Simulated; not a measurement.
## Cr (Im-3m, 2 atoms in the cell): converging a phonon calculation

Wanted: convergence of the phonons of Cr (Im-3m, 2 atoms in the cell) against cost.

Method: DFT PBE, scalar-relativistic, plane waves, PAW.

### Step 1. Set-up

Symmetry: Im-3m, No. 229, cubic system. Conventional cell: a = 2.866 Å, b = 2.866 Å, c = 2.866 Å, α = 90.00°, β = 90.00°, γ = 90.00°. Nearest to Cr lie 8 Cr at 2.48 Å.

### Step 2. Tight relaxation

Phonons need a cell at rest on their own settings, so the relaxation is repeated with tight tolerances on forces and stress, using the mesh and the filling of the phonon run that follows.

The input, input.yaml:

```yaml
crystal:
  lattice:
    - [0.0, 0.0, -2.8658264677]
    - [0.0, -2.8658264677, 0.0]
    - [-2.8658264677, 0.0, 0.0]
  atoms:
    - { symbol: Cr, position: [0.5, 0.5, 0.5], spin: -1.11 }
    - { symbol: Cr, position: [0.0, 0.0, 0.0], spin: 1.11 }
kpoints:
  mp_grid: { grid: [16, 16, 16] }
hamiltonian:
  xc: pbe
scf:
  occupations: { method: gaussian, width: 0.15 }
output:
  forces: true
  stress: true
  eigenvalues: true
  populations: true
magnetization:
  spin_polarized: true
relax:
  adjacent_minimum: "off"
  f_tol: 0.001
  max_steps: 60
  cell: { stress_tol: 0.01 }
```

Launch:

```bash
> dft run input.yaml --threads 4 --pin off --max-ram 7168MiB --backend cpu --events-out ev --progress --plain --runs-dir out
```

Numbers of over 12 decimals in the logs are rounded to 6 here.

Output:

```text
Engine: dft, aarch64-unknown-linux-gnu
Pseudopotentials: kind: paw
Pseudopotential: Cr, paw, valence charge 14, recommended cutoff 420 eV (normal), Cr.paw
Functional definition: PBE
  parameter kappa = 0.804
  parameter beta = 0.066725
  exchange = pbe_x(kappa = kappa, mu = beta*pi^2/3)
  correlation = pbe_c(beta = beta)
Crystal: 2 atoms, lattice volume = 23.537 Å³
[...]
cell:  # Å, volume = 23.5408 Å³
    - [0, 0, -2.865982]
    - [0.0, -2.865982, 0]
    - [-2.865982, 0.0, 0]
  atoms:
    - { symbol: Cr, position: [0.5, 0.5, 0.5] }
    - { symbol: Cr, position: [0.0, 0.0, 0.0] }
--- Löwdin populations: 2 sites ---
  site symbol       q [e]    m [muB]
     0     Cr     13.9001    -1.1421
     1     Cr     13.9001     1.1421
  spilling = 0.007135 (of n_electrons = 28.000000)
[key lines of the parts left out:]
SCF converged after 6 iterations
Magnetization: 0.0000 μB (14.0000 up, 14.0000 down)
Free energy (F): -6755.501666 eV
Fermi energy:    18.984292 eV
P = ⅓ Tr σ = 0.0007 GPa (0.007 kbar)
```

Run time: 7.3 s. Hardware: 4 threads of Arm Neoverse V1, shared host; peak memory 0.43 GiB; 26 s of CPU time.

Little changed from the start: no atom moved by 0.005 Å and no cell edge by 0.1 %.

This step gave:

- absolute magnetization: 2.164 μB
- site moments: -1.009, 1.009 μB
- pressure: 6.61e-4 GPa
- volume per atom: 11.77 Å³
- gap on the k-mesh: 0 eV

The forces vanish by symmetry and the pressure is 0.001 GPa, within the tolerances set. The cell now holds 11.77 Å³/atom.

### Step 3. Response at finite wavevector

Stability and thermal properties need the whole zone. Linear response on a 4×4×4 q mesh gives force constants as far as a supercell of that size would.

input.yaml, the sections that differ from step 2:

```yaml
crystal:
  lattice:
    - [0.0, 0.0, -2.8659821328]
    - [0.0, -2.8659821328, 0.0]
    - [-2.8659821328, 0.0, 0.0]
  atoms:
    - { symbol: Cr, position: [0.5, 0.5, 0.5], spin: -1.11 }
    - { symbol: Cr, position: [0.0, 0.0, 0.0], spin: 1.11 }
output:
  eigenvalues: true
  populations: true
phonons:
  method: dfpt
  qmesh: [4, 4, 4]
  temperatures: { t_max: 1000, t_step: 50 }
  qpath:
    path:
      - [[0.0, 0.0, 0.0], [0.0, -1.0, 0.0], [0.0, -0.5, -0.5], [0.0, 0.0, 0.0], [-0.5, -0.5, -0.5], [0.0, -1.0, 0.0]]
      - [[-0.5, -0.5, -0.5], [0.0, -0.5, -0.5]]
    npoints: 10
# kpoints, hamiltonian, scf, magnetization: as in step 2
# relax: removed
```

Output:

```text
[...]
Crystal: 2 atoms, lattice volume = 23.541 Å³
Basis set: ecut = 420 eV, 461 PW (Γ), exchange–correlation on 40×40×40 points (8 copies of the dense FFT grid, shifted against one another)
Bands: 20, of which v1, the nominal top of the filled ones, is band 14 counted from 1 (13 counted from 0)
Symmetry: 48 space group operations
[...]
k-points: 165 of 4096
[...]
Starting moments: Σ|m| = 2.22 μB on 2 of 2 sites
[...]
SCF 1 converged in 11 iterations: F = -6755.501666 eV  dr2 = 6.23e-11
[...]
a single point of the input's cell can leave the moments in the input for a lower state (scf.lower_state_search): this run first made a single point of its cell. This run's own SCFs start from the density of the state that the single point found, with the moments in the input. The single point stayed on the moments in the input.
[...]
Stability of the state it starts from, as read at its close in the collinear treatment: not read negative (Ritz values of 1 − χ₀K, real part plus size of imaginary part, from 0.46 to 0.77, by its mixing steps under the symmetry group of the SCF that read it); its run was given moments
[...]
SCF iter   5: F=-6755.501666 eV  HF=-6755.501666 eV  |F-HF|=9.09e-13  |Δ(HF+E_count)|=  1.82e-12  Δρ=1.78e-8 (↑1.78e-8 ↓1.78e-8)  dr2=2.15e-13  dr2_m=1.00e-14  M=0.000 μB ∫|m|=2.164 μB  ethr=1.00e-12  ⟨swp⟩=2.8  Hψ=10074  notcnv=0
SCF 2 converged in 5 iterations: F = -6755.501666 eV  dr2 = 2.15e-13
the translation (0.5, 0.5, 0.5) carries every atom to within crystal.symmetry.tolerance of an atom of its element with the starting moment reversed, but both spin channels are solved: the run starts from a saved state that isn't shown to keep it, or this solve from the single point that its walk made first
[...]
SCF iter   1: F=—  HF=-6755.501666 eV  |F-HF|=—  |Δ(HF+E_count)|=         —  Δρ=2.06e-8 (↑2.06e-8 ↓1.70e-8)  dr2=1.64e-13  dr2_m=2.91e-14  M=-0.000 μB ∫|m|=2.164 μB  β_m=0.30  ethr=7.43e-10  ⟨swp⟩=3.0  Hψ=40738  notcnv=0
eigensolver tolerance schedule: the retry pair's looser diagonalisation over-reported the residual by 1269874.07 of it (diagonalisation noise at 0.44 of the residual, at the tolerance the schedule requests for it); recorded, not acted on — ethr = c·dr2/N_el stays at c = 1.0e-1
[...]
SCF iter   2: F=-6755.501666 eV  HF=-6755.501666 eV  |F-HF|=0.00e0  |Δ(HF+E_count)|=  1.96e-10  Δρ=1.40e-8 (↑1.40e-8 ↓1.01e-8)  dr2=1.26e-13  dr2_m=7.12e-15  M=0.000 μB ∫|m|=2.164 μB  ethr=1.00e-12  ⟨swp⟩=3.4  Hψ=18379  notcnv=0
SCF 3 converged in 2 iterations: F = -6755.501666 eV  dr2 = 1.26e-13
phonons: the bands overlap, so this run is a metal and interpolates without the dipole-dipole term. If the crystal is really an insulator or semiconductor, its LO-TO splitting is missing
NSCF: frozen V_eff on 165 k-points
WARN: eigensolver did not converge in 2 slots of this pass, the one above among them; of largest residual over every band (σ=↑ k=164): 1 band(s) unlocked (lowest unlocked band 19, counted from 0; max residual 5.68e-5 eV among the unlocked bands, 5.68e-5 eV over every band); of lowest unlocked band (σ=↑ k=163): band 19
[...]
DFPT response loops at q = (0, 0, 0) (fractional): preconditioner auto → Kerker (q_TF=auto, 2.808 Å⁻¹) (partly filled bands, converged f_vac=0.000); β = 1.00, the filter's whole step (`scf.mixing.beta` (0.30) is not read by the response loops under this deck's `scf.mixing.preconditioner`; to damp them name `kerker` or `kerker_dos`, under which they read `scf.mixing.beta`, and type it under 1.00, their step now; both keys bind the ground state too); Broyden in place of MSR1
[...]
phonons.qmesh, q = [0.0000, 0.2500, 0.2500]: its response loops start from zero, take more passes and end by a threshold: the memory limit or budget leaves too little room for the subspace of the ground state's own states beside the solves, or none could be made (phonons.method)
[...]
SCF converged after 5 iterations
Magnetization: 0.0000 μB (14.0000 up, 14.0000 down)
Absolute magnetization: 2.1642 μB (∫|ρ↑−ρ↓|, with the PAW one-centre terms)
[...]
Per-site moments (μB) at R_I (Å): [(-1.009459, 1.023831), (1.009459, 1.023831)]
Free energy (F): -6755.501666 eV
[...]
Internal energy: -6755.493116 eV  (E = F + TS)
E sigma→0 (E₀):  -6755.497391 eV
Entropy (-TS):   -0.008549 eV (-4.275 meV/atom)
Fermi energy:    18.984293 eV
[...]
--- Band table (eV; the first three rows and the last of 330) ---
  k-point 0 ↑: bands = [... 10 lower, 14.8285, 18.1270, 18.1270, 18.1270, 20.2590, 20.2590, 21.6164, 21.6164, ... 2 higher]
  k-point 1 ↑: bands = [... 10 lower, 14.8762, 18.1210, 18.1210, 18.1540, 20.1997, 20.2816, 21.5043, 21.5043, ... 2 higher]
  k-point 2 ↑: bands = [... 10 lower, 15.0110, 18.1062, 18.1062, 18.2341, 20.0250, 20.3473, 21.2035, 21.2035, ... 2 higher]
  k-point 164 ↓: bands = [... 10 lower, 16.4404, 17.1128, 17.1128, 17.1128, 20.1983, 20.1983, 21.0681, 21.0681, ... 2 higher]
--- Phonons (Γ-DFPT): 2 representative perturbations + reference (Σ response iterations 6) ---
  ASR residual: 7.479e-6 → 0.000e0 eV/Å²; symmetrization residual: 3.086e-8 eV/Å²
  ASR residual per site (eV/Å²): 7.48e-6 7.48e-6
  Γ frequencies (cm⁻¹): 0.00 0.00 0.00 245.37 245.37 245.37
--- Phonons (arbitrary-q DFPT): 10 irreducible q on the 4×4×4 mesh ---
  q = [0.0000, 0.0000, 0.0000] (star 1, of the zone-centre solve; hermiticity 1.07e-8, symmetrization 1.86e-12): 0.00 0.00 0.00 245.37 245.37 245.37
  q = [0.0000, 0.0000, 0.2500] (star 6, 4 solved perturbations in 4032 linear systems a pass and spin channel, the states on 1296 of 4096 k-point pairs; hermiticity 2.61e-8, symmetrization 1.08e-13): 106.50 106.50 207.72 239.56 239.56 307.07
[...]
q = [0.0000, 0.2500, -0.5000] (star 12, 6 solved perturbations on 1296 of 4096 k-point pairs; hermiticity 3.29e-7, symmetrization 2.70e-14): 200.49 200.49 248.09 248.09 316.58 316.58
[...]
sum rule: each row above includes the acoustic sum rule's correction from the zone centre's row sums; it moved no ω² by more than (0.20 cm⁻¹)²
  mesh force constants: q→R imaginary residual 8.85e-19; ASR residual 7.479e-6 → 0.000e0 eV/Å²; symmetrization residual 1.954e-14 eV/Å²
  interpolated dispersion: 62 rows × 6 modes
  density of states and harmonic sums: on the 24×24×24 q-mesh, interpolated from the force constants of a 4×4×4 supercell (no non-analytic term)
  largest difference from the sums on the solved wave vectors: F 9.63e-3 eV, S 1.36e-5 and C_V 4.02e-6 eV/K
  zero-point energy: 0.093492 eV/cell   skipped modes (ω ≤ 0): 3   left out of the sums: 3.62e-5 of the cell's modes: C_V's classical limit lies that fraction below 3 k_B per atom; for a crystal, a wire or a layer, F and S can be off by more, and a phonons.interpolated_qmesh denser along its periods is the remedy for the sampling
--- Löwdin populations: 2 sites ---
  site symbol       q [e]    m [muB]
     0     Cr     13.9001    -1.1421
     1     Cr     13.9001     1.1421
  spilling = 0.007135 (of n_electrons = 28.000000)
```

The job ended after 23 min (4 threads; peak memory 3.9 GiB).

This step gave:

| Quantity | Value |
| --- | --- |
| sum-rule residual before enforcement | 7.48e-6 eV/Å² |
| lowest frequency on the path | 0 cm⁻¹ |
| highest frequency on the path or at a solved wavevector | 334.9 cm⁻¹ |
| mean frequency | 251.4 cm⁻¹ |
| Debye temperature (second moment) | 478 K |
| logarithmic mean frequency | 243.9 cm⁻¹ |
| highest optical mode at the zone centre (no LO-TO term) | 245.4 cm⁻¹ |
| lowest optical zone-centre mode | 245.4 cm⁻¹ |
| lowest mode on the q mesh (acoustic modes at Γ apart) | 106.5 cm⁻¹ |
| zero-point energy per atom | 46.75 meV |
| heat capacity at 300 K | 22.04 J/(mol atoms K) |
| vibrational entropy at 300 K | 22.55 J/(mol atoms K) |

Frequencies (cm⁻¹) solved at each irreducible wavevector; negative means imaginary. Frequencies by wavevector, by row:

```csv
q in reciprocal lattice units,star,mode 1,mode 2,mode 3,mode 4,mode 5,mode 6
0 0 0,1,0,0,0,245.4,245.4,245.4
0 0 0.25,6,106.5,106.5,207.7,239.6,239.6,307.1
0 0 -0.5,3,195,195,195,195,326.6,326.6
0 0.25 0.25,12,144.4,188.3,224.2,245.8,291.2,292.9
0 0.25 -0.5,12,200.5,200.5,248.1,248.1,316.6,316.6
0 -0.5 -0.5,3,192.7,192.7,276.2,276.2,326.9,326.9
0.25 0.25 0.25,8,216.2,216.2,256.8,281.3,289.6,289.6
0.25 0.25 -0.5,12,250.6,250.6,263.8,263.8,307.4,307.4
0.25 -0.5 -0.5,6,267.5,267.5,283.4,283.4,315.8,315.8
-0.5 -0.5 -0.5,1,293.9,293.9,293.9,293.9,293.9,293.9
```

Interpolated from a 4×4×4 q mesh. The phonon branches at the labelled points (cm⁻¹):

```csv
point,branch 1,branch 2,branch 3,branch 4,branch 5,branch 6
Γ,0,0,0,245,245,245
halfway,195,195,195,195,327,327
H,0,0,0,245,245,245
halfway,144,188,224,246,291,293
N,193,193,276,276,327,327
halfway,144,188,224,246,291,293
Γ,0,0,0,245,245,245
halfway,216,216,257,281,290,290
P,294,294,294,294,294,294
halfway,216,216,257,281,290,290
H,0,0,0,245,245,245
jump to P,294,294,294,294,294,294
halfway,268,268,283,283,316,316
N,193,193,276,276,327,327
```

The phonon branches as a text plot (rows in cm⁻¹):

```
    328 |    ****           ***                                **
    314 |   *    *         *   **                            **
    300 |    *  *         *     *           *********      **
    286 |  *      *     ****   ****        ***** *****     ****
    272 |              *  * ***    *     ** **     ** **       **
    258 | *        *  *    *   *    *   *  *         *  *
    244 |****    ******* *      ** *****    *       *    **   *
    230 |   *    *      **       **       *           *
    216 |    *  *         *                *         *         *
    202 |               *  *   ** *                             *
    188 |     **         * *******       *             *
    174 |  *      *       *               *           *
    160 |    *  *      **         **
    147 |                *       *
    133 |   *    *                      **             **
    119 |             ***         ***
    105 |
     91 | **      **   *           *    *               *
     77 |             *             *
     63 |            **             ** *                 *
     49 | *        *                   *                 *
     35 |            *               *
     21 |
      7 |*          *                 *                   *
         Γ           H       N        Γ         P        H|P    N
```

Symmetry leaves 10 wavevectors to solve. The lowest mode among them, the acoustic zeros apart, lies at q = (0, 0, 0.25) and is real, 106 cm⁻¹.

### Step 4. Another q mesh, q mesh 2×2×2

The q mesh is changed to 2×2×2, to see how far the force constants must reach.

Edit input.yaml of step 3 so:

```diff
@@ -21,3 +21,3 @@
   method: dfpt
-  qmesh: [4, 4, 4]
+  qmesh: [2, 2, 2]
   temperatures: { t_max: 1000, t_step: 50 }
```

Output:

```text
[...]
Crystal: 2 atoms, lattice volume = 23.541 Å³
Basis set: ecut = 420 eV, 461 PW (Γ), exchange–correlation on 40×40×40 points (8 copies of the dense FFT grid, shifted against one another)
Bands: 20, of which v1, the nominal top of the filled ones, is band 14 counted from 1 (13 counted from 0)
Symmetry: 48 space group operations
[...]
k-points: 165 of 4096
[...]
Starting moments: Σ|m| = 2.22 μB on 2 of 2 sites
[...]
SCF 1 converged in 11 iterations: F = -6755.501666 eV  dr2 = 6.23e-11
[...]
SCF iter   5: F=-6755.501666 eV  HF=-6755.501666 eV  |F-HF|=9.09e-13  |Δ(HF+E_count)|=  1.82e-12  Δρ=1.78e-8 (↑1.78e-8 ↓1.78e-8)  dr2=2.15e-13  dr2_m=1.00e-14  M=0.000 μB ∫|m|=2.164 μB  ethr=1.00e-12  ⟨swp⟩=2.8  Hψ=10074  notcnv=0
SCF 2 converged in 5 iterations: F = -6755.501666 eV  dr2 = 2.15e-13
[...]
SCF iter   2: F=-6755.501666 eV  HF=-6755.501666 eV  |F-HF|=0.00e0  |Δ(HF+E_count)|=  1.96e-10  Δρ=1.40e-8 (↑1.40e-8 ↓1.01e-8)  dr2=1.26e-13  dr2_m=7.12e-15  M=0.000 μB ∫|m|=2.164 μB  ethr=1.00e-12  ⟨swp⟩=3.4  Hψ=18379  notcnv=0
SCF 3 converged in 2 iterations: F = -6755.501666 eV  dr2 = 1.26e-13
[...]
SCF converged after 5 iterations
Magnetization: 0.0000 μB (14.0000 up, 14.0000 down)
Absolute magnetization: 2.1642 μB (∫|ρ↑−ρ↓|, with the PAW one-centre terms)
[...]
Per-site moments (μB) at R_I (Å): [(-1.009459, 1.023831), (1.009459, 1.023831)]
Free energy (F): -6755.501666 eV
[...]
Internal energy: -6755.493116 eV  (E = F + TS)
E sigma→0 (E₀):  -6755.497391 eV
Entropy (-TS):   -0.008549 eV (-4.275 meV/atom)
Fermi energy:    18.984293 eV
[...]
--- Band table (eV; the first three rows and the last of 330) ---
  k-point 0 ↑: bands = [... 10 lower, 14.8285, 18.1270, 18.1270, 18.1270, 20.2590, 20.2590, 21.6164, 21.6164, ... 2 higher]
  k-point 1 ↑: bands = [... 10 lower, 14.8762, 18.1210, 18.1210, 18.1540, 20.1997, 20.2816, 21.5043, 21.5043, ... 2 higher]
  k-point 2 ↑: bands = [... 10 lower, 15.0110, 18.1062, 18.1062, 18.2341, 20.0250, 20.3473, 21.2035, 21.2035, ... 2 higher]
  k-point 164 ↓: bands = [... 10 lower, 16.4404, 17.1128, 17.1128, 17.1128, 20.1983, 20.1983, 21.0681, 21.0681, ... 2 higher]
[...]
ASR residual: 7.479e-6 → 0.000e0 eV/Å²; symmetrization residual: 3.086e-8 eV/Å²
  ASR residual per site (eV/Å²): 7.48e-6 7.48e-6
  Γ frequencies (cm⁻¹): 0.00 0.00 0.00 245.37 245.37 245.37
--- Phonons (arbitrary-q DFPT): 4 irreducible q on the 2×2×2 mesh ---
[...]
interpolated dispersion: 62 rows × 6 modes
[...]
--- Löwdin populations: 2 sites ---
  site symbol       q [e]    m [muB]
     0     Cr     13.9001    -1.1421
     1     Cr     13.9001     1.1421
  spilling = 0.007135 (of n_electrons = 28.000000)
```

Elapsed: 2.2 min, on 4 threads; peak memory 2.1 GiB; 8.5 min of CPU time.

Numbers from this step:

* highest frequency on the path or at a solved wavevector: 329.6 cm⁻¹
* mean frequency: 249.3 cm⁻¹
* lowest mode on the q mesh (acoustic modes at Γ apart): 192.7 cm⁻¹

Frequencies (cm⁻¹) solved at each irreducible wavevector; negative means imaginary. Frequencies by wavevector, by row:

```
q in reciprocal lattice units  star  mode 1  mode 2  mode 3  mode 4  mode 5  mode 6
                        0 0 0     1       0       0       0   245.4   245.4   245.4
                     0 0 -0.5     3     195     195     195     195   326.6   326.6
                  0 -0.5 -0.5     3   192.7   192.7   276.2   276.2   326.9   326.9
               -0.5 -0.5 -0.5     1   293.9   293.9   293.9   293.9   293.9   293.9
```

Interpolated from a 2×2×2 q mesh, rough between the solved points. The phonon branches at the labelled points (cm⁻¹):

```csv
point,branch 1,branch 2,branch 3,branch 4,branch 5,branch 6
Γ,0,0,0,245,245,245
halfway,195,195,195,195,327,327
H,0,0,0,245,245,245
halfway,144,210,226,243,272,299
N,193,193,276,276,327,327
halfway,144,210,226,243,272,299
Γ,0,0,0,245,245,245
halfway,221,221,254,255,285,285
P,294,294,294,294,294,294
halfway,221,221,254,255,285,285
H,0,0,0,245,245,245
jump to P,294,294,294,294,294,294
halfway,248,248,280,280,316,316
N,193,193,276,276,327,327
```

The phonon branches as a text plot (rows in cm⁻¹):

```
    323 |    ****          ******                             ***
    309 |   *    *        **   *                            **
    295 |    *  *        *      **          *********      *
    282 |  *      *     * ******* *       *** ** ** ***     *****
    268 |              ****** ** ***     *   **   **   *     *
    254 | * *    * * ***        *  *** ******       ******
    240 |***      ****** **      * *****    *       *    **
    227 |   *    *      **       **       **         **       *
    213 |    *  *        **     **
    199 |     **        *  *****  *                            **
    185 |  *      *        ** **          *           *
    172 |    *  *       *       * *      *             *
    158 |              *  *        *     *             *
    144 |              * *       * *
    130 |   *    *                      *               *
    117 |             * *         * *
    103 |             *             *   *               *
     89 | **      **   *           *
     76 |
     62 |            **             ** *                 *
     48 | *        * *               * *                 *
     34 |            *               *
     21 |
      7 |*          *                 *                   *
         Γ           H       N        Γ         P        H|P    N
```

The mean frequency is 249.3 cm⁻¹, -2.1 cm⁻¹ against the base run.

The highest branch reaches 330 cm⁻¹ on this path, between Γ and H. No branch goes imaginary on this path.

(Part 1 of 4 ends here.)

[Logs are printed without paths, hosts, clocks, repeated set-up lines and the standing remarks that a program may print on its own settings, such as how far it seeks lower states.]

[Hosts, paths, dates, database ids (printed as entryN), source tags and the programs' standing remarks are cut or masked in the printed files.]
